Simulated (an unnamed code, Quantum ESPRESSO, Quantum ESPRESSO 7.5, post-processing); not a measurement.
**Thickness dependence of 2H-WS2**

Wanted: polarisability and band edges of 2H-WS2, layer by layer.

Program: Quantum ESPRESSO 7.5. Level of theory: plane-wave DFT, PBE, GBRV ultrasoft pseudopotentials (geometry by the unnamed code with PAW datasets; geometry under PBE and PBE-D3(BJ)). Results are calculated unless marked as measured.

This is a report of a sequence of runs, with most program output left out.

### Step 1. The structure

The cell holds 3 atoms: 2 S and 1 W. Cell: a = 3.180 Å, b = 3.180 Å, c = 20.476 Å, α = 90.0°, β = 90.0°, γ = 120.0°. It derives from WS2. Vacuum lies along c.

### Step 2. Relaxation with the unnamed code, 1 layer

A relaxation in the unnamed code fixes the structure of this slab for the runs on it.

File input.yaml:

```yaml
crystal:
  lattice:
    - [3.18, 0.0, 0.0]
    - [-1.59, 2.753960784, 0.0]
    - [0.0, 0.0, 20.4756202324]
  atoms:
    - { symbol: S, position: [0.3333333333, 0.6666666667, 0.41512784] }
    - { symbol: W, position: [0.0, 0.0, 0.5] }
    - { symbol: S, position: [0.3333333333, 0.6666666667, 0.58487216] }
kpoints:
  mp_grid: { grid: [12, 12, 1] }
hamiltonian:
  xc: pbe
scf:
  occupations: { method: fermi_dirac, width: 0.05 }
  convergence: { dr2_threshold: 1.0e-08 }
efield:
  axis: 3
  dipole_correction: true
  ramp_position: 0.97
  ramp_width: 0.04
relax:
  f_tol: 0.01
  cell: { fix: [c, alpha, beta] }
output:
  write_potential: true
  write_density: true
  volumetric_format: npy
```

On the command line:

```sh
> dft run input.yaml --threads 4 --pin off --max-ram 8192MiB --backend cpu --events-out ev --progress --plain --runs-dir out
```

Wall time 6.4 s (4 threads of Arm Neoverse V2, shared host); peak memory 0.45 GiB; 24 s of CPU time.

The steps of the relaxation:

| step | energy less that of the first step (eV) | largest force component (eV/Å) | pressure (GPa) | volume (Å³) |
| --- | --- | --- | --- | --- |
| 1 | 0.0000 | 2.5752 | -4.16 | 179.32 |
| 2 | -0.4361 | 0.6280 | 1.14 | 179.32 |
| 3 | -0.4544 | 0.1445 | -0.30 | 180.57 |
| 4 | -0.4557 | 0.0074 | -0.01 | 180.12 |
| 5* | -0.4557 | 0.0074 | -0.01 | 180.12 |

Relaxation steps marked * repeat the geometry before them on a plane-wave basis chosen anew for their cell, so energy and pressure can jump there.

Forces are held to the 6 operations that the run works with; a distortion that breaks them can't arise in this run.

| cell as run | before | after | change |
| --- | --- | --- | --- |
| a (Å) | 3.180 | 3.187 | +0.2 % |
| b (Å) | 3.180 | 3.187 | +0.2 % |

The atoms that moved most (Å, along periodic axes as changes of fractional coordinates times the final cell, across vacuum about the mean position):

| atom | dx | dy | dz | length |
| --- | --- | --- | --- | --- |
| S1 | 0.000 | 0.000 | 0.166 | 0.166 |
| S3 | 0.000 | 0.000 | -0.166 | 0.166 |

The relaxed structure:

```xyz
3
Lattice="3.1871 0.0000 0.0000 -1.5935 2.7601 0.0000 0.0000 0.0000 20.4756" Properties=species:S:1:pos:R:3
S     0.0000    1.8401    8.6661
W     0.0000    0.0000   10.2378
S     0.0000    1.8401   11.8095
```

This step gave:

* free energy: -12191.4370 eV
* Fermi energy: 0.1691 eV
* gap by band count: 1.812 eV
* symmetry operations: 6
* dipole along the normal: 3.40e-5 e·Å
* vacuum level at the upper face over a Fermi level inside the gap: 4.800 eV
* vacuum level at the lower face over a Fermi level inside the gap: 4.801 eV

### Step 3. SCF with pw.x, 1 layer: no field

The zero-field run is the reference. tefield and dipfield are on already, so that all runs share k-points and boundary.

Level of this step: plane-wave DFT, PBE, GBRV ultrasoft pseudopotentials (Quantum ESPRESSO 7.5).

File n1.f0.in:

```
&control
  prefix = 'n1.f0'
  outdir = './out'
  pseudo_dir = './pseudo'
  calculation = 'scf'
  tprnfor = .true.
  tefield = .true.
  dipfield = .true.
/
&system
  ibrav = 0
  nat = 3
  ntyp = 2
  ecutwfc = 40
  ecutrho = 200
  occupations = 'smearing'
  smearing = 'fd'
  degauss = 0.004
  edir = 3
  emaxpos = 0.97
  eopreg = 0.04
  eamp = 0.0
  nbnd = 17
/
&electrons
  conv_thr = 1e-09
  mixing_beta = 0.4
  electron_maxstep = 120
  mixing_mode = 'plain'
/
ATOMIC_SPECIES
  S   32.0600  s_pbe_v1.4.uspp.F.UPF
  W   183.8400  w_pbe_v1.2.uspp.F.UPF
CELL_PARAMETERS angstrom
  3.18709463626029 0.00000000000000 0.00000000000000
  -1.59354731813014 2.76010491926653 0.00000000000000
  0.00000000000000 0.00000000000000 20.47562023240000
ATOMIC_POSITIONS crystal
  S   0.333333333333 0.666666666667 0.423242350828
  W   -0.000000000000 -0.000000000000 0.499999994263
  S   0.333333333333 0.666666666667 0.576757654909
K_POINTS automatic
  12 12 1 0 0 0
```

On the command line:

```sh
> OMP_NUM_THREADS=1 mpirun -n 4 pw.x -nk 4 -in n1.f0.in > n1.f0.out
```

This step gave:

| Item | Value |
| --- | --- |
| free energy | -2823.3845 eV |
| Fermi energy | 0.1828 eV |
| dipole along the normal | 0 e·Å |
| valence top, on the run's zero | -0.7353 eV |
| conduction bottom, on the run's zero | 1.076 eV |
| gap by band count | 1.811 eV |

The run needed 13 iterations to bring the estimated error under 1e-09 Ry; the largest force on any atom, held or free, is 0.02 eV/Å.

### Step 4. Electrostatic potential, 1 layer

plot_num = 11 writes the bare and Hartree potential. It leaves out exchange and correlation, which fade slowly, so it flattens close to the surface.

File n1.f0.pot.in:

```
&inputpp
  prefix = 'n1.f0'
  outdir = './out'
  filplot = 'n1.f0.pot.dat'
  plot_num = 11
/
```

On the command line:

```sh
> OMP_NUM_THREADS=1 mpirun -n 4 pp.x -in n1.f0.pot.in > n1.f0.pot.out
```

Numbers from this step:

| Property | Result |
| --- | --- |
| slope of the potential above | 4.09e-5 eV/Å |
| upper vacuum line continued to the top atoms, over the valence top | 5.712 eV |
| slope of the potential below | -3.52e-5 eV/Å |
| lower vacuum line continued to the bottom atoms, over the valence top | 5.712 eV |
| vacuum level at the upper face over the valence top of the mesh | 5.712 eV |
| vacuum level at the lower face over the valence top of the mesh | 5.712 eV |

Electrostatic potential energy of an electron, with the sawtooth; zero at the highest filled level of the SCF mesh. Potential energy, planar mean against z:

| z (Å) | potential energy, planar mean (eV) |
| --- | --- |
| 0.0 | 5.71 |
| 0.5 | 5.71 |
| 1.0 | 5.71 |
| 1.5 | 5.71 |
| 2.0 | 5.71 |
| 2.5 | 5.71 |
| 3.0 | 5.71 |
| 3.5 | 5.71 |
| 4.0 | 5.71 |
| 4.5 | 5.71 |
| 5.0 | 5.71 |
| 5.5 | 5.71 |
| 6.0 | 5.70 |
| 6.5 | 5.65 |
| 7.0 | 5.44 |
| 7.5 | 4.43 |
| 8.0 | -0.499 |
| 8.5 | -11.8 |
| 9.0 | -10.4 |
| 9.5 | -6.69 |
| 10.0 | -11.4 |
| 10.5 | -11.2 |
| 11.0 | -6.52 |
| 11.5 | -10.8 |
| 12.0 | -11.4 |
| 12.5 | -0.0100 |
| 13.0 | 4.51 |
| 13.5 | 5.46 |
| 14.0 | 5.66 |
| 14.5 | 5.70 |
| 15.0 | 5.71 |
| 15.5 | 5.71 |
| 16.0 | 5.71 |
| 16.5 | 5.71 |
| 17.0 | 5.71 |
| 17.5 | 5.71 |
| 18.0 | 5.71 |
| 18.5 | 5.71 |
| 19.0 | 5.71 |
| 19.5 | 5.71 |
| 20.0 | 5.71 |

### Step 5. Self-consistent run, 1 layer: field 0.1 V/Å

eamp is the field in Hartree atomic units (1 a.u. = 51.42 V/Å). With dipfield on, it is the field in the vacuum beside an isolated sheet. The run starts from the density of the one before.

n1.f1.in, as its differences from the input of step 3:

```diff
@@ -1,3 +1,3 @@
 &control
-  prefix = 'n1.f0'
+  prefix = 'n1.f1'
   outdir = './out'
@@ -21,3 +21,3 @@
   eopreg = 0.04
-  eamp = 0.0
+  eamp = 0.00194469
   nbnd = 17
@@ -29,2 +29,3 @@
   mixing_mode = 'plain'
+  startingpot = 'file'
 /
```

On the command line:

```sh
> cp -r out/n1.f0.save out/n1.f1.save
> OMP_NUM_THREADS=1 mpirun -n 4 pw.x -nk 4 -in n1.f1.in > n1.f1.out
```

Numbers from this step:

```
free energy                          : -2823.3858 eV
Fermi energy                         : 0.1978 eV
dipole along the normal              : 0.02475 e·Å
valence top, on the run's zero       : -0.7203 eV
conduction bottom, on the run's zero : 1.091 eV
```

### Step 6. Potential by pp.x, 1 layer

File n1.f1.pot.in:

```
&inputpp
  prefix = 'n1.f1'
  outdir = './out'
  filplot = 'n1.f1.pot.dat'
  plot_num = 11
/
```

On the command line:

```sh
> OMP_NUM_THREADS=1 mpirun -n 4 pp.x -in n1.f1.pot.in > n1.f1.pot.out
```

This step gave:

- slope of the potential above: 0.1000 eV/Å
- upper vacuum line continued to the top atoms, over the valence top: 5.615 eV
- slope of the potential below: 0.09996 eV/Å
- lower vacuum line continued to the bottom atoms, over the valence top: 5.810 eV

The slope in the vacuum is 0.100 eV/Å for an applied 0.10 V/Å, as it should be.

### Step 7. Bands along a path, 1 layer: no field

The density is frozen and the levels are solved along a path.

n1.f0.bands.in, as its differences from the input of step 5:

```diff
@@ -1,7 +1,6 @@
 &control
-  prefix = 'n1.f1'
+  prefix = 'n1.f0.bands'
   outdir = './out'
   pseudo_dir = './pseudo'
-  calculation = 'scf'
-  tprnfor = .true.
+  calculation = 'bands'
   tefield = .true.
@@ -21,3 +20,3 @@
   eopreg = 0.04
-  eamp = 0.00194469
+  eamp = 0.0
   nbnd = 17
@@ -25,7 +24,6 @@
 &electrons
-  conv_thr = 1e-09
+  conv_thr = 1e-07
   mixing_beta = 0.4
   electron_maxstep = 120
-  mixing_mode = 'plain'
-  startingpot = 'file'
+  mixing_mode = 'local-TF'
 /
@@ -42,3 +40,7 @@
   S   0.333333333333 0.666666666667 0.576757654909
-K_POINTS automatic
-  12 12 1 0 0 0
+K_POINTS crystal_b
+4
+  0.0000000000 0.0000000000 0.0000000000 12
+  0.5000000000 0.0000000000 0.0000000000 12
+  0.3333333333 0.3333333333 0.0000000000 12
+  0.0000000000 0.0000000000 0.0000000000 1
```

On the command line:

```sh
> cp -r out/n1.f0.save out/n1.f0.bands.save
> cp out/n1.f0.xml out/n1.f0.bands.xml
> OMP_NUM_THREADS=1 mpirun -n 4 pw.x -nk 4 -in n1.f0.bands.in > n1.f0.bands.out
```

This step gave:

| Quantity | Value |
| --- | --- |
| dipole along the normal | 0 e·Å |
| valence top, on the run's zero | -0.7354 eV |
| conduction bottom, on the run's zero | 1.076 eV |

Band numbers count within the set of bands kept for display. The electronic bands at the labelled points (eV, zero at the highest filled level of the SCF mesh; v1 is the highest filled band, c1 the lowest empty one):

| point | v4 | v3 | v2 | v1 | c1 | c2 | c3 | c4 |
| --- | --- | --- | --- | --- | --- | --- | --- | --- |
| Γ | -2.10 | -1.61 | -1.61 | -0.04 | 2.87 | 2.87 | 3.02 | 3.02 |
| halfway | -2.67 | -2.01 | -1.65 | -0.85 | 2.31 | 2.53 | 3.14 | 4.07 |
| M | -3.39 | -2.12 | -1.27 | -0.92 | 2.83 | 3.28 | 4.03 | 4.69 |
| halfway | -3.42 | -2.79 | -2.14 | -0.43 | 2.52 | 3.54 | 3.81 | 4.75 |
| K | -3.88 | -3.23 | -2.37 | 0.00 | 1.81 | 3.34 | 4.01 | 5.49 |
| halfway | -3.42 | -2.27 | -1.37 | -0.85 | 2.02 | 2.78 | 2.97 | 4.52 |
| Γ | -2.10 | -1.61 | -1.61 | -0.04 | 2.87 | 2.87 | 3.02 | 3.02 |

Along this path the valence top lies at K and the conduction bottom at K. The valence levels at K and Γ lie only 0.04 eV apart, so strain, functional or spin-orbit coupling can change their order; in real monolayers of this family spin-orbit coupling lifts K.

### Step 8. Polarisability from the dipole between 0 and 0.1 V/A, 1 layer

Numbers from this step:

| Item | Value |
| --- | --- |
| change of slope in the vacuum | 0.10000 eV/Å |
| polarisability a cell | 3.565 Å³ |
| sheet polarisability 4πα/A | 5.092 Å |

Table of change of the potential energy, second field less first by z:

| z (Å) | change of the potential energy, second field less first (eV) |
| --- | --- |
| 0.0 | -0.384 |
| 0.5 | -0.719 |
| 1.0 | -0.669 |
| 1.5 | -0.619 |
| 2.0 | -0.569 |
| 2.5 | -0.519 |
| 3.0 | -0.469 |
| 3.5 | -0.419 |
| 4.0 | -0.369 |
| 4.5 | -0.319 |
| 5.0 | -0.269 |
| 5.5 | -0.219 |
| 6.0 | -0.170 |
| 6.5 | -0.122 |
| 7.0 | -0.0773 |
| 7.5 | -0.0411 |
| 8.0 | -0.0193 |
| 8.5 | -0.00961 |
| 9.0 | -0.00543 |
| 9.5 | -0.00429 |
| 10.0 | -0.00173 |
| 10.5 | 0.00188 |
| 11.0 | 0.00432 |
| 11.5 | 0.00543 |
| 12.0 | 0.00978 |
| 12.5 | 0.0198 |
| 13.0 | 0.0427 |
| 13.5 | 0.0798 |
| 14.0 | 0.125 |
| 14.5 | 0.173 |
| 15.0 | 0.222 |
| 15.5 | 0.272 |
| 16.0 | 0.322 |
| 16.5 | 0.372 |
| 17.0 | 0.422 |
| 17.5 | 0.472 |
| 18.0 | 0.522 |
| 18.5 | 0.572 |
| 19.0 | 0.622 |
| 19.5 | 0.672 |
| 20.0 | 0.462 |

### Step 9. Geometry from the unnamed code, 2 layers

Level of this step: plane-wave DFT, PBE-D3(BJ), unnamed-code PAW (unnamed code).

System of this step: 2H-WS2, 2 layers, AA' stacking. The cell holds 6 atoms: 4 S and 2 W. Cell: a = 3.180 Å, b = 3.180 Å, c = 27.251 Å, α = 90.0°, β = 90.0°, γ = 120.0°. It derives from WS2. Vacuum lies along c.

input.yaml, the sections that differ from step 2:

```yaml
crystal:
  lattice:
    - [3.18, 0.0, 0.0]
    - [-1.59, 2.753960784, 0.0]
    - [0.0, 0.0, 27.2512404648]
  atoms:
    - { symbol: S, position: [0.3333333333, 0.6666666667, 0.3119124067] }
    - { symbol: W, position: [0.0, 0.0, 0.3756823521] }
    - { symbol: S, position: [0.3333333333, 0.6666666667, 0.4394522975] }
    - { symbol: S, position: [0.0, 0.0, 0.5605477025] }
    - { symbol: W, position: [0.3333333333, 0.6666666667, 0.6243176479] }
    - { symbol: S, position: [0.0, 0.0, 0.6880875933] }
hamiltonian:
  xc: pbe
  dispersion: d3bj
# kpoints, scf, efield, relax, output: as in step 2
```

On the command line:

```sh
> dft run input.yaml --threads 4 --pin off --max-ram 8192MiB --backend cpu --events-out ev --progress --plain --runs-dir out
```

Wall time 21 s (4 threads); peak memory 0.56 GiB.

The steps of the relaxation:

| step | energy less that of the first step (eV) | largest force component (eV/Å) | pressure (GPa) | volume (Å³) |
| --- | --- | --- | --- | --- |
| 1 | 0.0000 | 2.6814 | -7.44 | 238.66 |
| 2 | -0.9345 | 0.6264 | 1.16 | 235.28 |
| 3 | -1.0053 | 0.1687 | -0.47 | 234.78 |
| 4 | -1.0314 | 0.1129 | -0.17 | 234.94 |
| 5 | -1.0324 | 0.0157 | 0.03 | 235.13 |
| 6 | -1.0324 | 0.0061 | -0.02 | 235.20 |
| 7* | -1.0322 | 0.0060 | -0.01 | 235.20 |

Relaxation steps marked * repeat the geometry before them on a plane-wave basis chosen anew for their cell, so energy and pressure can jump there.

| cell as run | before | after | change |
| --- | --- | --- | --- |
| a (Å) | 3.180 | 3.157 | -0.7 % |
| b (Å) | 3.180 | 3.157 | -0.7 % |

The atoms that moved most (Å, along periodic axes as changes of fractional coordinates times the final cell, across vacuum about the mean position):

| atom | dx | dy | dz | length |
| --- | --- | --- | --- | --- |
| S1 | 0.000 | 0.000 | 0.507 | 0.507 |
| S6 | 0.000 | 0.000 | -0.507 | 0.507 |
| W5 | 0.000 | 0.000 | -0.346 | 0.346 |
| W2 | 0.000 | 0.000 | 0.346 | 0.346 |
| S3 | 0.000 | 0.000 | 0.183 | 0.183 |
| S4 | 0.000 | 0.000 | -0.183 | 0.183 |

Final coordinates:

```xyz
6
Lattice="3.1569 0.0000 0.0000 -1.5784 2.7339 0.0000 0.0000 0.0000 27.2512" Properties=species:S:1:pos:R:3
S     0.0000    1.8226    9.0072
W     0.0000    0.0000   10.5837
S     0.0000    1.8226   12.1587
S     0.0000    0.0000   15.0926
W     0.0000    1.8226   16.6675
S     0.0000    0.0000   18.2441
```

Read from the output:

| Property | Result |
| --- | --- |
| free energy | -24385.0061 eV |
| Fermi energy | 2.962 eV |
| gap by band count | 1.354 eV |
| dipole along the normal | 5.75e-6 e·Å |
| vacuum level at the upper face over a Fermi level inside the gap | 4.635 eV |
| vacuum level at the lower face over a Fermi level inside the gap | 4.635 eV |

### Step 10. SCF with pw.x, 2 layers: no field

Level of this step: plane-wave DFT, PBE, GBRV ultrasoft pseudopotentials (Quantum ESPRESSO 7.5).

File n2.f0.in:

```
&control
  prefix = 'n2.f0'
  outdir = './out'
  pseudo_dir = './pseudo'
  calculation = 'scf'
  tprnfor = .true.
  tefield = .true.
  dipfield = .true.
/
&system
  ibrav = 0
  nat = 6
  ntyp = 2
  ecutwfc = 40
  ecutrho = 200
  occupations = 'smearing'
  smearing = 'fd'
  degauss = 0.004
  edir = 3
  emaxpos = 0.97
  eopreg = 0.04
  eamp = 0.0
  nbnd = 30
/
&electrons
  conv_thr = 1e-09
  mixing_beta = 0.4
  electron_maxstep = 120
  mixing_mode = 'plain'
/
ATOMIC_SPECIES
  S   32.0600  s_pbe_v1.4.uspp.F.UPF
  W   183.8400  w_pbe_v1.2.uspp.F.UPF
CELL_PARAMETERS angstrom
  3.15686442697594 -0.00000000000000 -0.00000000000000
  -1.57843221348797 2.73392479006457 0.00000000000000
  -0.00000000000000 -0.00000000000000 27.25124046480000
ATOMIC_POSITIONS crystal
  S   0.333333333333 0.666666666667 0.330523147172
  W   0.000000000000 -0.000000000000 0.388376645457
  S   0.333333333333 0.666666666667 0.446168908721
  S   -0.000000000000 -0.000000000000 0.553831091894
  W   0.333333333333 0.666666666667 0.611623349377
  S   -0.000000000000 -0.000000000000 0.669476857378
K_POINTS automatic
  12 12 1 0 0 0
```

On the command line:

```sh
> OMP_NUM_THREADS=1 mpirun -n 4 pw.x -nk 4 -in n2.f0.in > n2.f0.out
```

Numbers from this step:

```
free energy                          : -5646.6829 eV
Fermi energy                         : 2.973 eV
dipole along the normal              : 2.08e-5 e·Å
valence top, on the run's zero       : 2.341 eV
conduction bottom, on the run's zero : 3.698 eV
gap by band count                    : 1.358 eV
```

### Step 11. Electrostatic potential, 2 layers

File n2.f0.pot.in:

```
&inputpp
  prefix = 'n2.f0'
  outdir = './out'
  filplot = 'n2.f0.pot.dat'
  plot_num = 11
/
```

On the command line:

```sh
> OMP_NUM_THREADS=1 mpirun -n 4 pp.x -in n2.f0.pot.in > n2.f0.pot.out
```

Read from the output:

```
slope of the potential above                                          : 4.68e-5 eV/Å
upper vacuum line continued to the top atoms, over the valence top    : 5.267 eV
slope of the potential below                                          : -4.16e-5 eV/Å
lower vacuum line continued to the bottom atoms, over the valence top : 5.267 eV
vacuum level at the upper face over the valence top of the mesh       : 5.267 eV
vacuum level at the lower face over the valence top of the mesh       : 5.267 eV
```

### Step 12. SCF with pw.x, 2 layers: field 0.1 V/Å

n2.f1.in, as its differences from the input of step 10:

```diff
@@ -1,3 +1,3 @@
 &control
-  prefix = 'n2.f0'
+  prefix = 'n2.f1'
   outdir = './out'
@@ -21,3 +21,3 @@
   eopreg = 0.04
-  eamp = 0.0
+  eamp = 0.00194469
   nbnd = 30
@@ -29,2 +29,3 @@
   mixing_mode = 'plain'
+  startingpot = 'file'
 /
```

On the command line:

```sh
> cp -r out/n2.f0.save out/n2.f1.save
> OMP_NUM_THREADS=1 mpirun -n 4 pw.x -nk 4 -in n2.f1.in > n2.f1.out
```

This step gave:

| Property | Result |
| --- | --- |
| free energy | -5646.6854 eV |
| Fermi energy | 2.988 eV |
| dipole along the normal | 0.04890 e·Å |
| valence top, on the run's zero | 2.360 eV |
| conduction bottom, on the run's zero | 3.711 eV |
| gap by band count | 1.351 eV |

### Step 13. Potential by pp.x, 2 layers

File n2.f1.pot.in:

```
&inputpp
  prefix = 'n2.f1'
  outdir = './out'
  filplot = 'n2.f1.pot.dat'
  plot_num = 11
/
```

On the command line:

```sh
> OMP_NUM_THREADS=1 mpirun -n 4 pp.x -in n2.f1.pot.in > n2.f1.pot.out
```

Read from the output:

| Quantity | Value |
| --- | --- |
| slope of the potential above | 0.1000 eV/Å |
| upper vacuum line continued to the top atoms, over the valence top | 5.214 eV |
| slope of the potential below | 0.09995 eV/Å |
| lower vacuum line continued to the bottom atoms, over the valence top | 5.316 eV |

The slope in the vacuum is 0.100 eV/Å for an applied 0.10 V/Å, as it should be.

### Step 14. Band structure, 2 layers: no field

n2.f0.bands.in, as its differences from the input of step 12:

```diff
@@ -1,7 +1,6 @@
 &control
-  prefix = 'n2.f1'
+  prefix = 'n2.f0.bands'
   outdir = './out'
   pseudo_dir = './pseudo'
-  calculation = 'scf'
-  tprnfor = .true.
+  calculation = 'bands'
   tefield = .true.
@@ -21,3 +20,3 @@
   eopreg = 0.04
-  eamp = 0.00194469
+  eamp = 0.0
   nbnd = 30
@@ -25,7 +24,6 @@
 &electrons
-  conv_thr = 1e-09
+  conv_thr = 1e-07
   mixing_beta = 0.4
   electron_maxstep = 120
-  mixing_mode = 'plain'
-  startingpot = 'file'
+  mixing_mode = 'local-TF'
 /
@@ -45,3 +43,7 @@
   S   -0.000000000000 -0.000000000000 0.669476857378
-K_POINTS automatic
-  12 12 1 0 0 0
+K_POINTS crystal_b
+4
+  0.0000000000 0.0000000000 0.0000000000 12
+  0.5000000000 0.0000000000 0.0000000000 12
+  0.3333333333 0.3333333333 0.0000000000 12
+  0.0000000000 0.0000000000 0.0000000000 1
```

On the command line:

```sh
> cp -r out/n2.f0.save out/n2.f0.bands.save
> cp out/n2.f0.xml out/n2.f0.bands.xml
> OMP_NUM_THREADS=1 mpirun -n 4 pw.x -nk 4 -in n2.f0.bands.in > n2.f0.bands.out
```

Numbers from this step:

| Quantity | Value |
| --- | --- |
| dipole along the normal | 2.08e-5 e·Å |
| valence top, on the run's zero | 2.340 eV |
| conduction bottom, on the run's zero | 3.698 eV |
| gap by band count | 1.358 eV |

Band numbers count within the set of bands kept for display. The electronic bands at the labelled points (eV, zero at the highest filled level of the SCF mesh; v1 is the highest filled band, c1 the lowest empty one):

| point | v4 | v3 | v2 | v1 | c1 | c2 | c3 | c4 |
| --- | --- | --- | --- | --- | --- | --- | --- | --- |
| Γ | -1.97 | -1.97 | -0.75 | 0.00 | 2.50 | 2.50 | 2.52 | 2.52 |
| halfway | -2.30 | -1.92 | -1.37 | -1.28 | 1.71 | 2.09 | 2.15 | 2.22 |
| M | -1.70 | -1.58 | -1.44 | -1.34 | 2.53 | 2.56 | 2.88 | 3.04 |
| halfway | -2.76 | -2.51 | -0.93 | -0.79 | 2.18 | 2.24 | 3.00 | 3.21 |
| K | -2.82 | -2.82 | -0.49 | -0.37 | 1.51 | 1.51 | 2.50 | 3.18 |
| halfway | -1.86 | -1.75 | -1.31 | -1.29 | 1.36 | 1.81 | 2.34 | 2.51 |
| Γ | -1.97 | -1.97 | -0.75 | 0.00 | 2.50 | 2.50 | 2.52 | 2.52 |

Along this path the valence top lies at Γ and the conduction bottom between K and Γ.

(Part 1 of 2 ends here.)

[Logs are printed without paths, hosts, clocks, repeated set-up lines and the standing remarks that a program may print on its own settings, such as how far it seeks lower states.]

[Hosts, paths, dates, database ids (printed as entryN), source tags and the programs' standing remarks are cut or masked in the printed files.]

[Maps of the electrostatic potential energy from the unnamed code leave out the sawtooth potential of an applied field or a dipole correction, so their vacuum need not be flat; planar profiles and work functions include it.]
